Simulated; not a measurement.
## Is HfSiAg in the AlB2 type a stable metal?

Question: is the lattice of HfSiAg in the AlB2 type stable, and if so, what are its coupling constant and resistivity?

Calculated with an electronic-structure code; DFT PBE, scalar-relativistic, plane waves, PAW; PAW set soft_1.

The structure was built from a prototype and need not be the compound's stable phase.

## (1) The starting structure

Symmetry: P-6m2, No. 187, hexagonal system. The conventional cell has a = 4.031 Å, b = 4.031 Å, c = 4.232 Å, α = 90.00°, β = 90.00°, γ = 120.00°. Nearest to Hf lie 6 Si at 3.15 Å and 6 Ag at 3.15 Å. Nearest to Si lie 3 Ag at 2.33 Å and 6 Hf at 3.15 Å. Nearest to Ag lie 3 Si at 2.33 Å and 6 Hf at 3.15 Å. Farther neighbours are not listed.

## (2) Relaxation

The structure is brought to rest under this functional.

File input.yaml:

```yaml
crystal:
  lattice:
    - [4.0308, 0.0, 0.0]
    - [-2.0154, 3.49077, 0.0]
    - [0.0, 0.0, 4.23233]
  atoms:
    - { symbol: Hf, position: [0.0, 0.0, 0.0] }
    - { symbol: Si, position: [0.33333333, 0.66666667, 0.5] }
    - { symbol: Ag, position: [0.66666667, 0.33333333, 0.5] }
kpoints:
  mp_grid: { grid: [9, 9, 8] }
hamiltonian:
  xc: pbe
  pseudopotentials: { kind: paw, paw: { folder: soft_1 } }
scf:
  occupations: { method: gaussian, width: 0.1 }
output:
  forces: true
  stress: true
  eigenvalues: true
relax:
  adjacent_minimum: "off"
  f_tol: 0.005
  max_steps: 80
  cell: { stress_tol: 0.05 }
```

Launch:

```console
dft run input.yaml --threads 4 --pin off --max-ram 12288MiB --backend cpu --events-out ev --progress --plain --runs-dir out
```

Numbers of over 12 decimals in the logs are rounded to 6 here.

The log of the run:

```text
Engine: dft, x86_64-unknown-linux-gnu
Pseudopotentials: kind: paw
Pseudopotential: Hf, paw, valence charge 26, recommended cutoff 420 eV (normal), soft_1/Hf.paw
Pseudopotential: Si, paw, valence charge 4, recommended cutoff 420 eV (normal), soft_1/Si.paw
Pseudopotential: Ag, paw, valence charge 19, recommended cutoff 420 eV (normal), soft_1/Ag.paw
Functional definition: PBE
  parameter kappa = 0.804
  parameter beta = 0.066725
  exchange = pbe_x(kappa = kappa, mu = beta*pi^2/3)
  correlation = pbe_c(beta = beta)
Crystal: 3 atoms, lattice volume = 59.551 Å³
Basis set: ecut = 420 eV, 1167 PW (Γ), exchange–correlation on 54×54×60 points (8 copies of the dense FFT grid, shifted against one another)
Bands: 30, of which v1, the nominal top of the filled ones, is band 25 counted from 1 (24 counted from 0)
Symmetry: 12 space group operations
Space group: P-6m2 (ITA 187), of the structure as read, at distance tolerance 3.9e-5 Å
k-points: 60 of 648 (time reversal used)
Non-local potential: Hf, projectors of the file, l = 0: 3, l = 1: 2, l = 2: 2, l = 3: 3
Non-local potential: Si, projectors of the file, l = 0: 2, l = 1: 2, l = 2: 1
Non-local potential: Ag, projectors of the file, l = 0: 3, l = 1: 2, l = 2: 2, l = 3: 1
PAW form: soft (Blöchl's): semilocal exchange-correlation on the pseudo side does not see the compensation charge
PAW one-centre angular grid: Hf, 590 points (default); XC on 64 Gauss nodes
PAW one-centre angular grid: Si, 110 points (default); XC on 64 Gauss nodes
PAW one-centre angular grid: Ag, 590 points (default); XC on 64 Gauss nodes
Initial density: superposition of atomic densities (chi_scale 0.1, normalization cell, long waves kept (reshape's long-wave potential 0.00 eV rms))
Initial wavefunctions: pseudopotential atomic-orbital guess
Functional: x = pbe(κ = 0.804, μ = 0.219515), c = pbe(β = 0.066725)
SCF iter   1: F=—  HF=-23953.665914 eV  |F-HF|=—  |Δ(HF+E_count)|=         —  Δρ=2.05e-1  dr2=3.68e1  ethr=3.10e-3  ⟨swp⟩=5.8  Hψ=7049  notcnv=0
preconditioner: auto → Kerker (q_TF=auto, 2.641 Å⁻¹)  [metal: Δε(μ)=0.020 eV  Ē_g=10.707 eV  σ=0.100 eV  W_gap=0.11  n_scr=20 (ndim 8)  ℏωp=27.6 eV  f_vac=0.000  D(μ)=2.61/eV (n_scr^D=20)]
SCF iter   2: F=—  HF=-23950.034770 eV  |F-HF|=—  |Δ(HF+E_count)|=    3.63e0  Δρ=9.08e-2  dr2=8.57e0  ethr=3.10e-3  ⟨swp⟩=2.0  Hψ=4016  notcnv=0  defer=64
SCF iter   3: F=—  HF=-23948.769435 eV  |F-HF|=—  |Δ(HF+E_count)|=    1.27e0  Δρ=2.81e-2  dr2=1.11e0  ethr=3.10e-3  ⟨swp⟩=2.1  Hψ=2977  notcnv=0  defer=61
SCF iter   4: F=—  HF=-23948.557970 eV  |F-HF|=—  |Δ(HF+E_count)|=   2.11e-1  Δρ=8.79e-3  dr2=7.18e-2  ethr=2.27e-3  ⟨swp⟩=2.9  Hψ=3557  notcnv=0  defer=65
SCF iter   5: F=—  HF=-23948.525515 eV  |F-HF|=—  |Δ(HF+E_count)|=   3.25e-2  Δρ=3.72e-3  dr2=1.32e-2  ethr=1.46e-4  ⟨swp⟩=2.0  Hψ=3221  notcnv=0  defer=65
SCF iter   6: F=—  HF=-23948.519389 eV  |F-HF|=—  |Δ(HF+E_count)|=   6.13e-3  Δρ=1.09e-3  dr2=1.08e-3  ethr=2.70e-5  ⟨swp⟩=2.0  Hψ=2723  notcnv=0  defer=65
SCF iter   7: F=—  HF=-23948.519202 eV  |F-HF|=—  |Δ(HF+E_count)|=   1.87e-4  Δρ=2.70e-4  dr2=6.37e-5  ethr=2.21e-6  ⟨swp⟩=2.0  Hψ=2316  notcnv=0  defer=65
SCF iter   8: F=—  HF=-23948.519216 eV  |F-HF|=—  |Δ(HF+E_count)|=   1.40e-5  Δρ=7.40e-5  dr2=5.57e-6  ethr=1.30e-7  ⟨swp⟩=2.0  Hψ=2769  notcnv=0  defer=65
SCF iter   9: F=—  HF=-23948.519215 eV  |F-HF|=—  |Δ(HF+E_count)|=   1.30e-6  Δρ=2.57e-5  dr2=5.20e-7  ethr=1.14e-8  ⟨swp⟩=2.0  Hψ=3148  notcnv=0  defer=65
SCF iter  10: F=—  HF=-23948.519215 eV  |F-HF|=—  |Δ(HF+E_count)|=   6.76e-8  Δρ=7.09e-6  dr2=4.57e-8  ethr=2.04e-10  ⟨swp⟩=10.1  Hψ=8056  notcnv=0
SCF iter  11: F=-23948.519215 eV  HF=-23948.519215 eV  |F-HF|=6.98e-9  |Δ(HF+E_count)|=   1.40e-8  Δρ=3.93e-6  dr2=1.09e-8  ethr=9.32e-11  ⟨swp⟩=4.1  Hψ=5685  notcnv=0
SCF 1 converged in 11 iterations: F = -23948.519215 eV  dr2 = 1.09e-8
  greatest PAW one-centre occupation: 1.002 electrons in one spin orbital (limit 2), on the Ag atom at site 2 (counted from 0), in its partial waves of l = 0
relax step   1: F+E_penalty+E_count = -23948.51921508 eV  Δ(F+E_penalty+E_count) = +0.000e0 eV  max|allowed force component| = 1.234e-17 eV/Å  Δτ_max = 0.0000 Å  P = -5.103 GPa  Ω = 59.551 Å³  (11 SCF iters, dr2 threshold 1.00e-7 eV, accepted)
Crystal: 3 atoms, lattice volume = 57.131 Å³
Basis set: ecut = 420 eV, 1141 PW (Γ), exchange–correlation on 54×54×60 points (8 copies of the dense FFT grid, shifted against one another)
Initial density: handed on by an earlier stage of this run
Initial wavefunctions: those handed on with the density
iter 1 solved again at ethr=1.14e-4 eV; its pass at ethr=3.10e-3 eV (dr2=5.60e-2 eV) is discarded
SCF iter   1: F=—  HF=-23948.829609 eV  |F-HF|=—  |Δ(HF+E_count)|=         —  Δρ=7.37e-3  dr2=5.60e-2  ethr=1.14e-4  ⟨swp⟩=2.0  Hψ=10412  notcnv=0
preconditioner: auto → Kerker (q_TF=auto, 2.659 Å⁻¹)  [metal: Δε(μ)=0.017 eV  Ē_g=11.093 eV  σ=0.100 eV  W_gap=0.10  n_scr=20 (ndim 8)  ℏωp=28.2 eV  f_vac=0.000  D(μ)=1.16/eV (n_scr^D=8)]
SCF iter   2: F=—  HF=-23948.818403 eV  |F-HF|=—  |Δ(HF+E_count)|=   1.12e-2  Δρ=2.73e-3  dr2=6.89e-3  ethr=1.14e-4  ⟨swp⟩=2.0  Hψ=2223  notcnv=0
SCF iter   3: F=—  HF=-23948.817201 eV  |F-HF|=—  |Δ(HF+E_count)|=   1.20e-3  Δρ=1.36e-3  dr2=1.10e-3  ethr=1.41e-5  ⟨swp⟩=2.0  Hψ=2434  notcnv=0
SCF iter   4: F=—  HF=-23948.817008 eV  |F-HF|=—  |Δ(HF+E_count)|=   1.93e-4  Δρ=4.03e-4  dr2=1.06e-4  ethr=2.25e-6  ⟨swp⟩=2.0  Hψ=3175  notcnv=0
SCF iter   5: F=—  HF=-23948.816960 eV  |F-HF|=—  |Δ(HF+E_count)|=   4.88e-5  Δρ=1.62e-4  dr2=1.67e-5  ethr=2.17e-7  ⟨swp⟩=3.0  Hψ=3308  notcnv=0
SCF iter   6: F=—  HF=-23948.816947 eV  |F-HF|=—  |Δ(HF+E_count)|=   1.24e-5  Δρ=7.47e-5  dr2=3.46e-6  ethr=3.42e-8  ⟨swp⟩=2.0  Hψ=3257  notcnv=0
SCF iter   7: F=—  HF=-23948.816946 eV  |F-HF|=—  |Δ(HF+E_count)|=   7.67e-7  Δρ=2.88e-5  dr2=7.92e-7  ethr=7.06e-9  ⟨swp⟩=2.0  Hψ=3172  notcnv=0
SCF iter   8: F=-23948.816946 eV  HF=-23948.816946 eV  |F-HF|=6.77e-8  |Δ(HF+E_count)|=   1.63e-7  Δρ=9.72e-6  dr2=9.10e-8  ethr=6.12e-10  ⟨swp⟩=7.8  Hψ=9996  notcnv=0
SCF 2 converged in 8 iterations: F = -23948.816946 eV  dr2 = 9.10e-8
relax step   2: F+E_penalty+E_count = -23948.81694623 eV  Δ(F+E_penalty+E_count) = -2.977e-1 eV  max|allowed force component| = 2.097e-16 eV/Å  Δτ_max = 0.0000 Å  P = -2.591 GPa  Ω = 57.131 Å³  energy of the carried Pulay correction = +6.296e-4 eV  (8 SCF iters, dr2 threshold 3.00e-7 eV, accepted)
Crystal: 3 atoms, lattice volume = 55.212 Å³
Basis set: ecut = 420 eV, 1117 PW (Γ), exchange–correlation on 54×54×60 points (8 copies of the dense FFT grid, shifted against one another)
[...]
SCF iter   7: F=—  HF=-23949.017797 eV  |F-HF|=—  |Δ(HF+E_count)|=   3.43e-6  Δρ=3.69e-5  dr2=9.63e-7  ethr=2.56e-8  ⟨swp⟩=2.8  Hψ=3385  notcnv=0
SCF iter   8: F=-23949.017797 eV  HF=-23949.017797 eV  |F-HF|=2.56e-7  |Δ(HF+E_count)|=   1.05e-7  Δρ=2.09e-5  dr2=2.67e-7  ethr=6.12e-10  ⟨swp⟩=8.7  Hψ=10889  notcnv=0
SCF 3 converged in 8 iterations: F = -23949.017797 eV  dr2 = 2.67e-7
relax step   3: F+E_penalty+E_count = -23949.01779681 eV  Δ(F+E_penalty+E_count) = -2.009e-1 eV  max|allowed force component| = 2.005e-16 eV/Å  Δτ_max = 0.0000 Å  P = -0.525 GPa  Ω = 55.212 Å³  energy of the carried Pulay correction = +1.119e-3 eV  (8 SCF iters, dr2 threshold 3.00e-7 eV, accepted)
[...]
relax step   4: F+E_penalty+E_count = -23949.12927007 eV  Δ(F+E_penalty+E_count) = -1.115e-1 eV  max|allowed force component| = 1.449e-16 eV/Å  Δτ_max = 0.0000 Å  P = +0.612 GPa  Ω = 53.754 Å³  energy of the carried Pulay correction = +1.469e-3 eV  (9 SCF iters, dr2 threshold 3.00e-7 eV, accepted)
[...]
relax step   5: F+E_penalty+E_count = -23949.23684701 eV  Δ(F+E_penalty+E_count) = -1.076e-1 eV  max|allowed force component| = 1.604e-16 eV/Å  Δτ_max = 0.0000 Å  P = +0.135 GPa  Ω = 52.926 Å³  energy of the carried Pulay correction = +1.606e-3 eV  (8 SCF iters, dr2 threshold 3.00e-7 eV, accepted)
[...]
relax step   6: F+E_penalty+E_count = -23949.32314896 eV  Δ(F+E_penalty+E_count) = -8.630e-2 eV  max|allowed force component| = 7.401e-17 eV/Å  Δτ_max = 0.0000 Å  P = +1.792 GPa  Ω = 51.567 Å³  energy of the carried Pulay correction = +1.943e-3 eV  (8 SCF iters, dr2 threshold 3.00e-7 eV, accepted)
[...]
relax step   7: F+E_penalty+E_count = -23949.27409805 eV  Δ(F+E_penalty+E_count) = +4.905e-2 eV  max|allowed force component| = 1.172e-16 eV/Å  Δτ_max = 0.0000 Å  P = -0.173 GPa  Ω = 51.849 Å³  energy of the carried Pulay correction = +1.669e-3 eV  (9 SCF iters, dr2 threshold 3.00e-7 eV, rejected (line search))
[...]
relax step   8: F+E_penalty+E_count = -23949.33840306 eV  Δ(F+E_penalty+E_count) = -1.525e-2 eV  max|allowed force component| = 7.401e-17 eV/Å  Δτ_max = 0.0000 Å  P = -0.320 GPa  Ω = 52.152 Å³  energy of the carried Pulay correction = +1.671e-3 eV  (12 SCF iters, accepted)
[...]
relax step   9: F+E_penalty+E_count = -23949.33898630 eV  Δ(F+E_penalty+E_count) = -5.832e-4 eV  max|allowed force component| = 9.252e-17 eV/Å  Δτ_max = 0.0000 Å  P = +0.004 GPa  Ω = 52.052 Å³  energy of the carried Pulay correction = +1.715e-3 eV  (5 SCF iters, dr2 threshold 3.00e-7 eV, accepted)
Basis set: ecut = 420 eV, 1001 PW (Γ), exchange–correlation on 60×60×48 points (8 copies of the dense FFT grid, shifted against one another)
Initial wavefunctions: pseudopotential atomic-orbital guess (no wavefunctions were taken with the density)
iter 1 solved again at ethr=8.47e-8 eV; its pass at ethr=3.10e-3 eV (dr2=4.15e-5 eV) is discarded
SCF iter   1: F=—  HF=-23949.339530 eV  |F-HF|=—  |Δ(HF+E_count)|=         —  Δρ=4.21e-4  dr2=4.27e-6  ethr=8.47e-8  ⟨swp⟩=3.1  Hψ=12044  notcnv=0
preconditioner: auto → Kerker (q_TF=auto, 2.701 Å⁻¹)  [metal: Δε(μ)=0.052 eV  Ē_g=14.660 eV  σ=0.100 eV  W_gap=0.29  n_scr=20 (ndim 8)  ℏωp=32.1 eV  f_vac=0.000  D(μ)=1.60/eV (n_scr^D=8)]
SCF iter   2: F=—  HF=-23949.339647 eV  |F-HF|=—  |Δ(HF+E_count)|=   1.17e-4  Δρ=2.21e-4  dr2=1.88e-6  ethr=8.71e-9  ⟨swp⟩=2.0  Hψ=3202  notcnv=0
SCF iter   3: F=—  HF=-23949.339693 eV  |F-HF|=—  |Δ(HF+E_count)|=   4.62e-5  Δρ=8.19e-5  dr2=2.99e-7  ethr=3.84e-9  ⟨swp⟩=2.0  Hψ=2962  notcnv=0
SCF iter   4: F=—  HF=-23949.339700 eV  |F-HF|=—  |Δ(HF+E_count)|=   7.15e-6  Δρ=9.80e-6  dr2=3.16e-8  ethr=6.10e-10  ⟨swp⟩=2.0  Hψ=2996  notcnv=0
SCF iter   5: F=—  HF=-23949.339700 eV  |F-HF|=—  |Δ(HF+E_count)|=   1.59e-8  Δρ=4.12e-6  dr2=9.20e-9  ethr=6.45e-11  ⟨swp⟩=2.0  Hψ=3183  notcnv=0
SCF iter   6: F=—  HF=-23949.339700 eV  |F-HF|=—  |Δ(HF+E_count)|=  9.46e-10  Δρ=1.22e-6  dr2=8.23e-10  ethr=1.88e-11  ⟨swp⟩=2.0  Hψ=3190  notcnv=0
SCF iter   7: F=—  HF=-23949.339700 eV  |F-HF|=—  |Δ(HF+E_count)|=  3.78e-10  Δρ=2.51e-7  dr2=3.40e-11  ethr=1.68e-12  ⟨swp⟩=2.0  Hψ=2919  notcnv=0
SCF iter   8: F=-23949.339700 eV  HF=-23949.339700 eV  |F-HF|=0.00e0  |Δ(HF+E_count)|=  7.28e-12  Δρ=8.36e-8  dr2=4.37e-12  ethr=1.00e-12  ⟨swp⟩=5.7  Hψ=8273  notcnv=0
SCF 10 converged in 8 iterations: F = -23949.339700 eV  dr2 = 4.37e-12
relax step  10: F+E_penalty+E_count = -23949.33970004 eV  Δ(F+E_penalty+E_count) = -7.137e-4 eV  max|allowed force component| = 4.934e-17 eV/Å  Δτ_max = 0.0000 Å  P = +0.013 GPa  Ω = 52.052 Å³  stress off target by 1.98e-2 GPa  SCF on the basis re-selected at this cell (its energy is not comparable with the rows above)  (8 SCF iters)
basis re-selected at this cell: Δ(F+E_penalty+E_count) = -7.137e-4 eV, ΔP = +0.009 GPa vs the last step (what re-selecting the basis moved, of the pressure what is left beyond the Pulay correction that the steps carried, after the strain that the cell walked since its last selection, with what the two solves' SCF thresholds leave and, on support functions, any second-order correction that the steps lacked; it is no measure of the basis error at this ecutwfc). The dense FFT grid was sized anew with the basis: this SCF ran on 30×30×24 points, the steps before it on 27×27×30, so part of this shift can come from that change (see relax.cell in the input reference). [rest of the remark cut]
SCF converged after 8 iterations
Free energy (F): -23949.339700 eV
Harris-Foulkes:  -23949.339700 eV  (|F-HF|=0.00e0)
Internal energy: -23949.331682 eV  (E = F + TS)
E sigma→0 (E₀):  -23949.335691 eV
Entropy (-TS):   -0.008018 eV (-2.673 meV/atom)
Fermi energy:    16.970500 eV
--- Per-component energies (eV) ---
  E_band       = -280.342313
  E_kinetic    = 914.657322
  E_local      = -9458.987762  (includes V_loc(G=0)·N_el)
  E_nonlocal   = 110.134574
  E_hartree    = 4606.238626
  E_xc         = -483.160002
  E_vxc        = -505.693001  (∫ρ·V_xc dr)
  E_paw        = -12159.894430  (= ΣΔE_a)
  E_vpaw       = -552.931231  (= ΣTr[D̂ρ^β])
  E_aug_tail   = 0.000492  (compensation charges beyond the density's cutoff)
  E_ewald      = -7478.320501
  E_smearing   = -0.008018  (= −TS)
  E_closure    = -0.000000  (closes the sum)
  Σ components = -23949.339700   (vs F -23949.339700, Δ=0.00e0)
--- Forces (eV/Å), atoms counted from 1 ---
  atom   1  Hf     0.00000000    -0.00000000     0.00000000
  atom   2  Si     0.00000000    -0.00000000     0.00000000
  atom   3  Ag     0.00000000     0.00000000     0.00000000
  max |Σ_I F_I| component: 7.40e-17 eV/Å
--- Stress (GPa, compression-positive) ---
        0.019812      -0.000000       0.000000
       -0.000000       0.019812       0.000000
        0.000000       0.000000      -0.000111
  P = ⅓ Tr σ = 0.0132 GPa (0.132 kbar)
--- Band table (eV; the first three rows and the last of 60) ---
  k-point 0: bands = [... 21 lower, 14.6115, 14.6115, 15.1484, 18.0724, 19.8868, 19.8868, 20.0023, 20.0209, ... 1 higher]
  k-point 1: bands = [... 21 lower, 14.9031, 14.9031, 15.5199, 17.8029, 18.5328, 18.5328, 19.0250, 21.5671, ... 1 higher]
  k-point 2: bands = [... 21 lower, 15.2069, 15.6732, 15.6732, 17.4577, 17.4577, 17.4687, 19.3229, 21.5102, ... 1 higher]
  k-point 59: bands = [... 21 lower, 13.7711, 13.7734, 14.6424, 15.8291, 18.3409, 19.6031, 19.6624, 20.7251, ... 1 higher]
--- Relaxed structure (9 steps of the walk, 8 accepted, 1 SCFs on fresh bases) ---
  F+E_penalty+E_count = -23949.33970004 eV   max|allowed force component| = 4.934e-17 eV/Å   (the final SCF, on the basis selected at the relaxed cell)
  cell:  # Å, volume = 52.0521 Å³
    - [4.376668, 0.0, 0.0]
    - [-2.188334, 3.790306, 0.0]
    - [0.0, 0.0, 3.137762]
  atoms:
    - { symbol: Hf, position: [0, 0, 0.0] }
    - { symbol: Si, position: [0.333333, 0.666667, 0.5] }
    - { symbol: Ag, position: [0.666667, 0.333333, 0.5] }
```

Elapsed: 64 s, on 4 threads of Intel Xeon Platinum 8488C (Sapphire Rapids), shared host; peak memory 0.55 GiB.

Relaxation path:

| step | energy less that of the first step (eV) | largest force component (eV/Å) | pressure (GPa) | volume (Å³) |
| --- | --- | --- | --- | --- |
| 1 | 0.0000 | 0.0000 | -5.10 | 59.55 |
| 2 | -0.2977 | 0.0000 | -2.59 | 57.13 |
| 3 | -0.4986 | 0.0000 | -0.53 | 55.21 |
| 4 | -0.6101 | 0.0000 | 0.61 | 53.75 |
| 5 | -0.7176 | 0.0000 | 0.13 | 52.93 |
| 6 | -0.8039 | 0.0000 | 1.79 | 51.57 |
| 7 | -0.7549 | 0.0000 | -0.17 | 51.85 |
| 8 | -0.8192 | 0.0000 | -0.32 | 52.15 |
| 9 | -0.8198 | 0.0000 | 0.00 | 52.05 |
| 10* | -0.8205 | 0.0000 | 0.01 | 52.05 |

Relaxation steps marked * repeat the geometry before them on a plane-wave basis chosen anew for their cell, so energy and pressure can jump there. Relaxation step 7 was tried and not accepted.

The run keeps the 12 symmetry operations that it works with, so distortions that break them were not tested.

| cell as run | before | after | change |
| --- | --- | --- | --- |
| a (Å) | 4.031 | 4.377 | +8.6 % |
| b (Å) | 4.031 | 4.377 | +8.6 % |
| c (Å) | 4.232 | 3.138 | -25.9 % |
| volume (Å³/atom) | 19.85 | 17.35 | -12.6 % |

Final coordinates:

```xyz
3
Lattice="4.3767 0.0000 0.0000 -2.1883 3.7903 0.0000 0.0000 0.0000 3.1378" Properties=species:S:1:pos:R:3 pbc="T T T"
Hf    0.0000    0.0000    0.0000
Si    0.0000    2.5269    1.5689
Ag    2.1883    1.2634    1.5689
```

Numbers from this step:

```
pressure          : 0.01317 GPa
volume per atom   : 17.35 Å³/atom
metallic on mesh  : yes
gap on the k-mesh : 0 eV
```

The largest force is now zero by symmetry and the largest stress component 0.020 GPa.

## (3) Relaxing cell and atoms

The cell moved far, so the relaxation is started again from the new cell to confirm it.

input.yaml, the sections that differ from step 2:

```yaml
crystal:
  lattice:
    - [4.3766684245, 0.0, 0.0]
    - [-2.1883342123, 3.7903060396, 0.0]
    - [0.0, 0.0, 3.1377619354]
  atoms:
    - { symbol: Hf, position: [0.0, 0.0, 0.0] }
    - { symbol: Si, position: [0.3333333333, 0.6666666667, 0.5] }
    - { symbol: Ag, position: [0.6666666667, 0.3333333333, 0.5] }
kpoints:
  mp_grid: { grid: [9, 9, 10] }
# hamiltonian, scf, output, relax: as in step 2
```

The log of the run:

```text
[the first part of the log is left out]
  E_vxc        = -505.650875  (∫ρ·V_xc dr)
  E_paw        = -12159.825853  (= ΣΔE_a)
  E_vpaw       = -552.774125  (= ΣTr[D̂ρ^β])
  E_aug_tail   = 0.000497  (compensation charges beyond the density's cutoff)
  E_ewald      = -7479.703898
  E_smearing   = -0.008093  (= −TS)
  E_closure    = -0.000000  (closes the sum)
  Σ components = -23949.334710   (vs F -23949.334710, Δ=0.00e0)
[...]
--- Stress (GPa, compression-positive) ---
       -0.003088       0.000000       0.000000
        0.000000      -0.003088       0.000000
        0.000000       0.000000      -0.005314
  P = ⅓ Tr σ = -0.0038 GPa (-0.038 kbar)
--- Band table (eV; the first three rows and the last of 72) ---
[...]
--- Relaxed structure (4 steps of the walk, 4 accepted, 1 SCFs on fresh bases) ---
[...]
cell:  # Å, volume = 52.1062 Å³
    - [4.361749, 2.87690472186436e-11, 0.0]
    - [-2.180875, 3.777386, 0.0]
    - [0.0, 0.0, 3.162553]
  atoms:
    - { symbol: Hf, position: [0, 0, 0.0] }
    - { symbol: Si, position: [0.333333, 0.666667, 0.500000] }
    - { symbol: Ag, position: [0.666667, 0.333333, 0.500000] }
```

It took 22 s on 4 threads; peak memory 0.55 GiB.

Step by step:

| step | energy less that of the first step (eV) | largest force component (eV/Å) | pressure (GPa) | volume (Å³) |
| --- | --- | --- | --- | --- |
| 1 | 0.0000 | 0.0000 | -0.02 | 52.05 |
| 2 | -0.0008 | 0.0000 | -0.62 | 52.36 |
| 3 | -0.0010 | 0.0000 | 0.54 | 51.91 |
| 4 | -0.0014 | 0.0000 | 0.00 | 52.11 |
| 5 | -0.0014 | 0.0000 | 0.00 | 52.11 |

The log counts 1 steps on a newly chosen plane-wave basis, not all of them marked here; energy and pressure can jump at such steps.

| conventional cell, symmetrised | before | after | change |
| --- | --- | --- | --- |
| a (Å) | 4.377 | 4.362 | -0.3 % |
| b (Å) | 4.377 | 4.362 | -0.3 % |
| c (Å) | 3.138 | 3.163 | +0.8 % |
| volume (Å³/atom) | 17.35 | 17.37 | +0.1 % |

Final coordinates:

```xyz
3
Lattice="4.3617 0.0000 0.0000 -2.1809 3.7774 0.0000 0.0000 0.0000 3.1626" Properties=species:S:1:pos:R:3 pbc="T T T"
Hf    0.0000    0.0000    0.0000
Si    0.0000    2.5183    1.5813
Ag    2.1809    1.2591    1.5813
```

Numbers from this step:

```yaml
pressure: -0.003830 GPa
volume_per_atom: 17.37 Å³/atom
```

The largest force is now zero by symmetry and the largest stress component 0.0053 GPa.

(Part 1 of 3 ends here.)

[Logs are printed without paths, hosts, clocks, repeated set-up lines and the standing remarks that a program may print on its own settings, such as how far it seeks lower states.]

[Hosts, paths, dates, database ids (printed as entryN), source tags and the programs' standing remarks are cut or masked in the printed files.]
